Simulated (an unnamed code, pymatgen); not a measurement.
## Powder pattern of Sc3VN

Space group Pm-3m (no. 221), a = 4.3942 Å.

```csv
site,atom,x,y,z
1a,V,0,0,0
3c,Sc,1/2,1/2,0
1b,N,1/2,1/2,1/2
```

A made-up structure: cell and coordinates come from a PBEsol relaxation of a made-up starting structure.

Give the powder pattern for Cu Kβ1 X-rays, λ = 1.39222 Å, 2θ from 0° to 90° (all lines; no thermal factor).

```csv
2θ (°),d (Å),I,hkl
18.230,4.3942,1.1,100
25.892,3.1071,3.6,110
31.851,2.5370,100.0,111
36.943,2.1971,64.2,200
41.493,1.9651,0.2,210
45.665,1.7939,1.0,211
53.240,1.5536,38.5,220
56.751,1.4647,0.1,"221, 300"
60.127,1.3896,0.4,310
63.392,1.3249,33.5,311
66.566,1.2685,11.8,222
69.665,1.2187,0.0,320
72.704,1.1744,0.3,321
78.643,1.0985,5.1,400
81.562,1.0657,0.0,"410, 322"
84.460,1.0357,0.2,"411, 330"
87.343,1.0081,12.4,331
```

The strongest lines are 111 at 31.85°, 200 at 36.94° and 220 at 53.24°. These are simulated lines (pymatgen; kinematic powder X-ray diffraction, neutral independent atoms without anomalous dispersion, Lorentz-polarisation factor of an unpolarised beam without monochromator).

Intensity goes as |F|² × multiplicity × Lorentz-polarisation factor, with F = Σ f exp(−B s²) × Σ exp 2πi(hx + ky + lz) over the elements, s = sin θ/λ (f in electrons):

| hkl | s (Å⁻¹) | V: f·T × phase sum | Sc: f·T × phase sum | N: f·T × phase sum | abs F | m | LP | I |
| --- | --- | --- | --- | --- | --- | --- | --- | --- |
| 111 | 0.197 | 17.10 × (1.00) | 15.21 × (3.00) | 4.61 × (-1.00) | 58.1 | 8 | 23.8 | 100.0 |
| 200 | 0.228 | 16.12 × (1.00) | 14.31 × (3.00) | 4.14 × (1.00) | 63.2 | 6 | 17.2 | 64.2 |
| 210 | 0.254 | 15.29 × (1.00) | 13.57 × (-1.00) | 3.77 × (-1.00) | 2.0 | 24 | 13.3 | 0.2 |

For 111, |F| is 86 % of what all atoms in phase would give; for 210 it is 3 %.

Predict the lines for neutrons of λ = 1.225 Å, 10° to 105° (the 25 strongest lines), with no thermal factor.

| 2θ (°) | d (Å) | I | hkl |
| --- | --- | --- | --- |
| 16.025 | 4.3942 | 85.7 | 100 |
| 22.738 | 3.1071 | 2.0 | 110 |
| 27.942 | 2.5370 | 58.9 | 111 |
| 32.375 | 2.1971 | 95.7 | 200 |
| 36.322 | 1.9651 | 71.5 | 210 |
| 39.928 | 1.7939 | 1.4 | 211 |
| 46.439 | 1.5536 | 100.0 | 220 |
| 49.438 | 1.4647 | 51.9 | 221, 300 |
| 52.308 | 1.3896 | 0.9 | 310 |
| 55.072 | 1.3249 | 52.8 | 311 |
| 57.745 | 1.2685 | 46.6 | 222 |
| 60.341 | 1.2187 | 30.2 | 320 |
| 62.872 | 1.1744 | 1.3 | 321 |
| 67.774 | 1.0985 | 27.7 | 400 |
| 70.160 | 1.0657 | 48.8 | 410, 322 |
| 72.510 | 1.0357 | 0.8 | 411, 330 |
| 74.830 | 1.0081 | 34.1 | 331 |
| 77.125 | 0.9826 | 94.0 | 420 |
| 79.399 | 0.9589 | 42.0 | 421 |
| 86.136 | 0.8970 | 83.9 | 422 |
| 88.365 | 0.8788 | 23.7 | 430, 500 |
| 90.592 | 0.8618 | 1.3 | 431, 510 |
| 92.819 | 0.8457 | 36.9 | 511, 333 |
| 97.291 | 0.8160 | 53.2 | 432, 520 |
| 104.092 | 0.7768 | 37.4 | 440 |

The strongest lines are 220 at 46.44°, 200 at 32.38° and 420 at 77.12°. Calculated with pymatgen: kinematic powder neutron diffraction, constant wavelength, bound coherent scattering lengths of natural elements, Lorentz factor 1/(sin² θ cos θ), nuclear scattering alone.

Intensity goes as |F|² × multiplicity × Lorentz factor, with F = Σ b exp(−B s²) × Σ exp 2πi(hx + ky + lz) over the elements, s = sin θ/λ (b in fm):

| hkl | s (Å⁻¹) | V: b·T × phase sum | Sc: b·T × phase sum | N: b·T × phase sum | abs F | m | L | I |
| --- | --- | --- | --- | --- | --- | --- | --- | --- |
| 220 | 0.322 | -0.38 × (1.00) | 12.29 × (3.00) | 9.36 × (1.00) | 45.8 | 12 | 7.0 | 100.0 |
| 111 | 0.197 | -0.38 × (1.00) | 12.29 × (3.00) | 9.36 × (-1.00) | 27.1 | 8 | 17.7 | 58.9 |
| 321 | 0.426 | -0.38 × (1.00) | 12.29 × (-1.00) | 9.36 × (1.00) | 3.3 | 48 | 4.3 | 1.3 |

For 220, |F| is 98 % of what all atoms in phase would give; for 321 it is 7 %.

Scattering powers: V Z = 23, b = -0.3824 fm, Sc Z = 21, b = 12.29 fm and N Z = 7, b = 9.36 fm. V scatters neutrons with a negative length.

Wall times of the underlying runs (Sc3VN), all on 4 threads of Arm Neoverse V1, shared host:

| program | run | level | atoms | k-mesh | cutoff | wall time |
| --- | --- | --- | --- | --- | --- | --- |
| pymatgen | X-ray powder pattern | – | – | – | – | 1.8 s |
| pymatgen | neutron powder pattern | – | – | – | – | 1.9 s |
| unnamed code | cell relaxation | PBEsol, spin-polarised | 5 | 6×6×6 | 420 eV | 10 s |

[Logs are printed without paths, hosts, clocks, repeated set-up lines and the standing remarks that a program may print on its own settings, such as how far it seeks lower states.]

[A formula made up here can match a known compound.]
